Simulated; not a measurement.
# Offsets and T(E) for PbI2/CaI2, part 3 of 3

Aim: the band alignment of PbI2/CaI2 and what a thin layer of the second crystal passes. The lead is PbI2 1T layers and the layer set into it CaI2 1T layers, on a common net of side 4.49 Å (-2.0 % and +0.0 % against typed lattice constants near PBE's). Layer spacings come from each crystal relaxed along the normal on that net, and the joins take the mean spacing. The first steps treat the bulk crystals alone.

PBE+D3(BJ) DFT, plane waves, PAW files (the session's first sound run).

So far. Step 5 (The bulk crystal and its band edges, strain -0.0197 …): The searched edges give 2.20 eV, as on the mesh. Step 6 (T(E) of the stack, stack PbI2 12 / CaI2 3, barrier …): At the listed wavevectors the lead's channels close after +0.04 eV and open again at +2.28 eV (grid energies). At +2.48 eV, 0.2 eV over the upper of these grid energies, the mean transmission is 0.071, and at -0.16 eV it is 0.49. In the worse lead the potential repeats within 13 meV, which the program lets pass.

The structure was built from a prototype and need not be the compound's stable phase.

### Step 7. T(E) of the stack, stack PbI2 12 / CaI2 6, barrier thickness 13.64 Å

Level of this step: PBE DFT, plane waves, PAW files; ballistic transmission by layer matching, the first crystal as both leads.

System of this step: PbI2 (12) / CaI2 (6). The cell holds 18 atoms: 12 I, 4 Pb and 2 Ca. Cell: a = 4.490 Å, b = 4.490 Å, c = 41.951 Å, α = 90.0°, β = 90.0°, γ = 120.0°. Regions: 0: PbI2, 12 atoms (8 I and 4 Pb); 1: CaI2, 6 atoms (4 I and 2 Ca). The structure's axis is c.

A thicker layer on the same net, with the same lead.

The input, input.yaml:

```yaml
crystal:
  lattice:
    - [4.49, 0.0, 0.0]
    - [-2.245, 3.888454063, 0.0]
    - [0.0, 0.0, 41.951390204]
  atoms:
    - { symbol: I, position: [0.3333333333, 0.6666666667, 0.0] }
    - { symbol: Pb, position: [0.0, 0.0, 0.0459448189] }
    - { symbol: I, position: [0.6666666667, 0.3333333333, 0.0918896378] }
    - { symbol: I, position: [0.3333333333, 0.6666666667, 0.168305679] }
    - { symbol: Pb, position: [0.0, 0.0, 0.2142504979] }
    - { symbol: I, position: [0.6666666667, 0.3333333333, 0.2601953168] }
    - { symbol: I, position: [0.3333333333, 0.6666666667, 0.336611358] }
    - { symbol: Pb, position: [0.0, 0.0, 0.3825561769] }
    - { symbol: I, position: [0.6666666667, 0.3333333333, 0.4285009958] }
    - { symbol: I, position: [0.3333333333, 0.6666666667, 0.504917037] }
    - { symbol: Pb, position: [0.0, 0.0, 0.5508618559] }
    - { symbol: I, position: [0.6666666667, 0.3333333333, 0.5968066748] }
    - { symbol: I, position: [0.3333333333, 0.6666666667, 0.6748844134] }
    - { symbol: Ca, position: [0.0, 0.0, 0.7167090164] }
    - { symbol: I, position: [0.6666666667, 0.3333333333, 0.7585336194] }
    - { symbol: I, position: [0.3333333333, 0.6666666667, 0.8382730554] }
    - { symbol: Ca, position: [0.0, 0.0, 0.8800976584] }
    - { symbol: I, position: [0.6666666667, 0.3333333333, 0.9219222614] }
kpoints:
  mp_grid: { grid: [6, 6, 1] }
scf:
  occupations: { method: fixed }
  max_iter: 120
hamiltonian:
  xc: pbe
output:
  eigenvalues: true
  dos: { projected: true, e_range: [-5, 7], de: 0.05 }
  transmission:
    leads: [[4, 7]]
    kpoints: [[0.0, 0.0]]
    e_range: [-1.5, 4.2]
    de: 0.07
  write_potential: true
  write_density: true
  volumetric_format: npy
  elf: true
checkpoint:
  write: b6.run
  compress: false
  write_wavefunctions: false
```

Launch:

```bash
> dft run input.yaml --threads 4 --pin off --max-ram 8192MiB --backend cpu --events-out ev --progress --plain --runs-dir out
```

Numbers of over 12 decimals in the logs are rounded to 6 here.

Log:

```text
[...]
Crystal: 18 atoms, lattice volume = 732.436 Å³
Basis set: ecut = 420 eV, 14355 PW (Γ)
Bands: 168, of which v1, the nominal top of the filled ones, is band 140 counted from 1 (139 counted from 0)
Symmetry: 12 space group operations
[...]
k-points: 7 of 36
[...]
SCF iter   1: F=—  HF=-141431.814129 eV  |F-HF|=—  |Δ(HF+E_count)|=         —  Δρ=6.24e-4  dr2=9.66e-3  ethr=1.77e-3  ⟨swp⟩=5.1  Hψ=3952  notcnv=0  defer=170
[...]
SCF iter   9: F=-141431.811861 eV  HF=-141431.811861 eV  |F-HF|=1.51e-8  |Δ(HF+E_count)|=   2.68e-8  Δρ=1.44e-6  dr2=3.36e-8  ethr=3.57e-11  ⟨swp⟩=17.3  Hψ=7298  notcnv=0
SCF 1 converged in 9 iterations: F = -141431.811861 eV  dr2 = 3.36e-8
[...]
transmission: 10 of 59 steps passed
transmission: 14 of 59 steps passed
[...]
transmission: 59 of 59 steps passed
SCF converged after 9 iterations
Free energy (F): -141431.811861 eV
[...]
Internal energy: -141431.811861 eV  (E = F + TS)
E sigma→0 (E₀):  -141431.811861 eV
Fermi energy:    5.234399 eV
[...]
--- Band table (eV; the first three rows and the last of 7) ---
  k-point 0: bands = [... 136 lower, 4.5282, 4.9071, 5.0468, 5.2344, 7.5138, 7.5901, 7.6822, 7.7659, ... 24 higher]
  k-point 1: bands = [... 136 lower, 4.8560, 4.9317, 5.0225, 5.1114, 7.9338, 8.0326, 8.1653, 8.2798, ... 24 higher]
  k-point 2: bands = [... 136 lower, 4.4350, 4.5733, 4.7316, 4.8623, 7.9669, 8.0853, 8.2585, 8.4273, ... 24 higher]
  k-point 6: bands = [... 136 lower, 4.3922, 4.5789, 4.7846, 4.9422, 8.3609, 8.3609, 8.5854, 8.5854, ... 24 higher]
--- Transmission ---
  basis      : 151 plane waves across, 59 finite elements along
  points     : 1, as listed
[...]
channels       : 0.000000e0 a spin
[...]
slowest decay  : 0.2866 /Å at (0.0000, 0.0000)
  junction   : crystal 0 to crystal 0, 12.52 to 47.41 Å
    transmission   : 0.000000e0 a spin
[...]
```

Elapsed: 27 s, on 4 threads of Arm Neoverse V2, shared host; peak memory 2.7 GiB.

This step gave:

| Item | Value |
| --- | --- |
| free energy | -141431.8119 eV |
| Fermi energy | 5.234 eV |
| gap on the k-mesh | 2.279 eV |
| potential step in the lower lead | 12.5 meV |

One spin. The transmission, mean over the listed wavevectors by energy, zero at the highest filled level on the SCF mesh:

```tsv
energy (eV)	transmission, mean over the listed wavevectors
-1.50	0.903
-1.29	0.464
-1.08	0.0122
-0.94	0
-0.80	2.26
-0.73	0.996
-0.52	0.854
-0.31	0.345
-0.10	0.0687
-0.03	0.0296
0.04	0.00399
0.25	0
0.46	0
0.67	0
0.88	0
1.02	0
1.23	0
1.44	0
1.65	0
1.79	0
2.00	0
2.21	0
2.42	0.00399
2.63	0
2.77	0
2.98	0
3.19	2.1e-6
3.40	0
3.61	0
3.75	0
3.96	0
4.17	0
```

Projected DOS an atom over height of the atomic layer and energy from the Fermi level. Layers: I Pb I I Pb I I Pb I I Pb I I Ca I I Ca I; projections on atoms miss part of the total, and the computed bands can run out at the top of the range; a column is the mean of 2 neighbouring layers, the last of those left over.

Ten even steps from '0' (0.00 states/eV) to '9' (3.74 states/eV), each cell a mean:
```
000000000
000000000
213312000
515515000
414414000
000000000
000000000
000000000
000000000
000000000
000000000
011110000
242242010
363363373
353353595
242242242
343343252
222222232
000000000
000000000
000000000
000000000
```
Columns: height of the atomic layer (Å) from 0.96 to 37.8 (not evenly spaced); rows upwards: energy from the Fermi level (eV) from -4.97 to 5.12.

Electrostatic potential energy in the ca plane at fractional y = 0.000, with atoms of Pb and Ca within 0.2 Å of it. With pseudopotentials it is smooth inside the atoms' cores, unlike the true potential.

Ten even steps from '0' (-34 eV) to '9' (11 eV), each cell a mean:
```
98610200689999999999983011038999999999998600
99840003799999999999986200168999999999999740
99886567899999999999998755789999999999999876
99998889999999999999999888899999999999999998
99999999999999999999999999999999999999999999
89999999998899999998899999999889999999889999
89999999998899999998899999999889999999889999
99999999999999999999999999999999999999999999
99987778999999999999998877889999999999999987
99863126899999999999987422478999999999999862
99720001689999999999984000048999999999998710
98601310589999999999982023027999999999998501
```
Columns run along c (16.0 Å, from fractional 0.00 to 0.38 of the cell; values clipped at the 3rd and 97th percentile), rows up along a (4.5 Å). Atoms in or near the plane, at fractional coordinates: Pb at (0.05, 0.00), Pb at (0.21, 0.00).

Valence density in the ca plane at fractional y = 0.000, with atoms of Pb and Ca within 0.2 Å of it. It is the smooth field of the valence electrons, not physical close to the nuclei.

Values in units of 1e0 e/Å³, 7 rows by 16 columns, each cell a mean:
```
0.1 2.8 3.1 0.1 0.0 0.0 0.0 0.1 2.3 2.3 0.1 0.0 0.0 0.0 0.1 2.9
0.1 0.4 0.5 0.1 0.1 0.0 0.0 0.1 0.2 0.2 0.1 0.0 0.0 0.1 0.1 0.3
0.2 0.1 0.1 0.2 0.1 0.0 0.1 0.2 0.1 0.1 0.2 0.1 0.0 0.1 0.2 0.1
0.2 0.1 0.1 0.2 0.2 0.0 0.1 0.2 0.1 0.1 0.2 0.1 0.0 0.2 0.2 0.1
0.1 0.1 0.1 0.1 0.1 0.0 0.1 0.2 0.1 0.1 0.2 0.1 0.0 0.1 0.1 0.1
0.1 0.8 0.9 0.1 0.0 0.0 0.0 0.1 0.6 0.6 0.1 0.0 0.0 0.0 0.1 0.7
0.1 3.7 4.3 0.2 0.0 0.0 0.0 0.1 3.1 3.1 0.1 0.0 0.0 0.0 0.1 3.8
```
Columns run along c (16.0 Å, from fractional 0.51 to 0.89 of the cell), rows up along a (4.5 Å). Atoms in or near the plane, at fractional coordinates: Pb at (0.55, 0.00), Ca at (0.72, 0.00), Ca at (0.88, 0.00).

ELF in the ca plane at fractional y = 0.000, with atoms of Pb and Ca within 0.2 Å of it. It is the smooth field of the valence electrons, not physical close to the nuclei.

Ten even steps from '0' (0.00) to '9' (0.76), each cell a mean:
```
02451014420000000000135300353100000000002451
11355445321100000011124544542111000000111354
32234543223431000244323455432344200013432234
86322322357874101578742222224787510037876322
99631113689995102799984211147999720159998631
99841014799996103899996200269999830169999741
99741013799996103899985200258999830169999731
97521112479985102689863211136898720148997421
64223432235652001466532344323566410025654223
21245554322210000122123555532122100001222345
02453125420000000000135422453100000000002453
02441004530000000000135200254100000000002540
```
Columns run along c (16.0 Å, from fractional 0.00 to 0.38 of the cell), rows up along a (4.5 Å). Atoms in or near the plane, at fractional coordinates: Pb at (0.05, 0.00), Pb at (0.21, 0.00).

At the listed wavevectors the lead's channels close after +0.04 eV and open again at +2.28 eV (grid energies). At +2.48 eV, 0.2 eV over the upper of these grid energies, the mean transmission is 0.0026, and at -0.16 eV it is 0.12. In the worse lead the potential repeats within 12 meV, which the program lets pass.

### Step 8. Band offsets

This step: Band offsets by the line-up of averaged potentials, PBE DFT, plane waves, PAW files.

The middles of both crystals in the thickest stack are taken as bulk-like. The averaged potential there ties each bulk run's band edges to one scale.

The input, align.yaml:

```yaml
offset:
  left: { bulk: { run: PbI2.run }, window: [7.672, 17.11], period: 7.0607 }
  right: { bulk: { run: CaI2.run }, window: [29.991, 36.845], period: 6.8544 }
  interface: { run: b6.run, axis: 3 }
```

Launch:

```bash
> dft align-bands align.yaml -- --threads 4 --pin off
```

Log:

```text
valence offset -0.433 eV, conduction offset +0.771 eV (right less left)
  left: levels by pbe on the potential of pbe; from 7.67 to 17.11 Å its average varies by 0.0000 eV and climbs by +0.0000; the bulk's density to 0.00 %
  right: levels by pbe on the potential of pbe; from 29.99 to 36.84 Å its average varies by 0.0045 eV and climbs by +0.0013; the bulk's density to 0.00 %
  line-up +0.1495 eV
```

Run time: 0.07 s. Hardware: 4 threads.

This step gave:

| Quantity | Value |
| --- | --- |
| valence-band offset | -0.4327 eV |
| conduction-band offset | 0.7711 eV |
| line-up of the mean potentials | 0.1495 eV |
| climb of the potential across the left window | 1.73e-6 eV |
| climb of the potential across the right window | 0.001321 eV |

The valence offset is -0.43 eV. Inside the windows the averaged potential varies by 0.0045 eV at most, within the program's limit of 0.03 eV. By hand: the valence edge lies -0.021 eV from the mean potential in the first crystal and -0.604 eV in the second, and the means differ by +0.150 eV across the join, so the offset is (-0.604) − (-0.021) + (+0.150) = -0.433 eV.

### Step 9. The alignment as a diagram

This step: Band alignment, PBE DFT, plane waves, PAW files.

No new run: the edges on one scale.

Band alignment, in eV, zero at the valence edge of the left side:

```tsv
	conduction bottom	valence top
PbI2 (PBE)	2.20	0.00
CaI2 (PBE)	2.97	-0.43
```

### Step 10. A repeat with changed settings

This step: PBE DFT, plane waves, PAW files; ballistic transmission by layer matching, the first crystal as both leads; changed: output.transmission.kpoints = null, output.transmission.kmesh = [8, 8, 1].

System of this step: PbI2 (12) / CaI2 (3). The cell holds 15 atoms: 10 I, 4 Pb and 1 Ca. Its edges and angles: a = 4.490 Å, b = 4.490 Å, c = 35.097 Å, α = 90.0°, β = 90.0°, γ = 120.0°. Regions: 0: PbI2, 12 atoms (8 I and 4 Pb); 1: CaI2, 3 atoms (2 I and 1 Ca). The structure's axis is c.

This run repeats an earlier one, its twin (the barrier run, PbI2 12 / CaI2 3), with two settings changed (output.transmission.kpoints, output.transmission.kmesh; files written aside). The setting was drawn as a possible misstep, on purpose. Where the input is shown as a difference, that is against the step before, not the twin.

The input, input.yaml:

```yaml
crystal:
  lattice:
    - [4.49, 0.0, 0.0]
    - [-2.245, 3.888454063, 0.0]
    - [0.0, 0.0, 35.0970095278]
  atoms:
    - { symbol: I, position: [0.3333333333, 0.6666666667, 0.0] }
    - { symbol: Pb, position: [0.0, 0.0, 0.0549177566] }
    - { symbol: I, position: [0.6666666667, 0.3333333333, 0.1098355132] }
    - { symbol: I, position: [0.3333333333, 0.6666666667, 0.201175465] }
    - { symbol: Pb, position: [0.0, 0.0, 0.2560932216] }
    - { symbol: I, position: [0.6666666667, 0.3333333333, 0.3110109782] }
    - { symbol: I, position: [0.3333333333, 0.6666666667, 0.4023509301] }
    - { symbol: Pb, position: [0.0, 0.0, 0.4572686867] }
    - { symbol: I, position: [0.6666666667, 0.3333333333, 0.5121864432] }
    - { symbol: I, position: [0.3333333333, 0.6666666667, 0.6035263951] }
    - { symbol: Pb, position: [0.0, 0.0, 0.6584441517] }
    - { symbol: I, position: [0.6666666667, 0.3333333333, 0.7133619083] }
    - { symbol: I, position: [0.3333333333, 0.6666666667, 0.806688084] }
    - { symbol: Ca, position: [0.0, 0.0, 0.8566809541] }
    - { symbol: I, position: [0.6666666667, 0.3333333333, 0.9066738243] }
kpoints:
  mp_grid: { grid: [6, 6, 1] }
scf:
  occupations: { method: fixed }
  max_iter: 120
hamiltonian:
  xc: pbe
output:
  eigenvalues: true
  transmission: { leads: [[4, 7]], e_range: [-1.5, 4.2], de: 0.07, kmesh: [8, 8, 1] }
  write_potential: true
  write_density: true
  volumetric_format: npy
```

Launch:

```bash
> dft run input.yaml --threads 4 --pin off --max-ram 8192MiB --backend cpu --events-out ev --progress --plain --runs-dir out
```

Log:

```text
Error: YAML parse error: error: line 31 column 68: invalid length 3, expected a tuple of size 2
  --> <input>:31:66
   |
29 | …put:
30 | …igenvalues: true
31 | …ransmission: { leads: [[4, 7]], e_range: [-1.5, 4.2], de: 0.07, kmesh: [8, 8, 1] }
   |                                                                  ^ invalid length 3, expected a tuple of size 2
32 | …rite_potential: true
33 | …rite_density: true
   |
```

Run time: 0.02 s. Hardware: 4 threads; peak memory 0.022 GiB.

The program refused the input before any cycle.

The program's message: “Error: YAML parse error: error: line 31 column 68: invalid length 3, expected a tuple of size 2”

The change that led to it: output.transmission.kpoints = null and output.transmission.kmesh = [8, 8, 1].

### Step 11. What came out

```
valence-band offset (barrier less lead)    : -0.433 eV
conduction-band offset (barrier less lead) : 0.771 eV
```

What this shows: On joins as laid the valence offset is -0.43 eV and the conduction offset +0.77 eV. The second crystal's gap straddles the lead's (type I), so it is a barrier for electrons and for holes. The offsets join the lowest edges, whatever their valley, so carriers of one wavevector can meet a higher barrier. A semilocal functional narrows gaps, and that error enters the offsets. The transmission is the mean over the listed wavevectors alone, without spin-orbit coupling.

[Logs are printed without paths, hosts, clocks, repeated set-up lines and the standing remarks that a program may print on its own settings, such as how far it seeks lower states.]

[Hosts, paths, dates, database ids (printed as entryN), source tags and the programs' standing remarks are cut or masked in the printed files.]
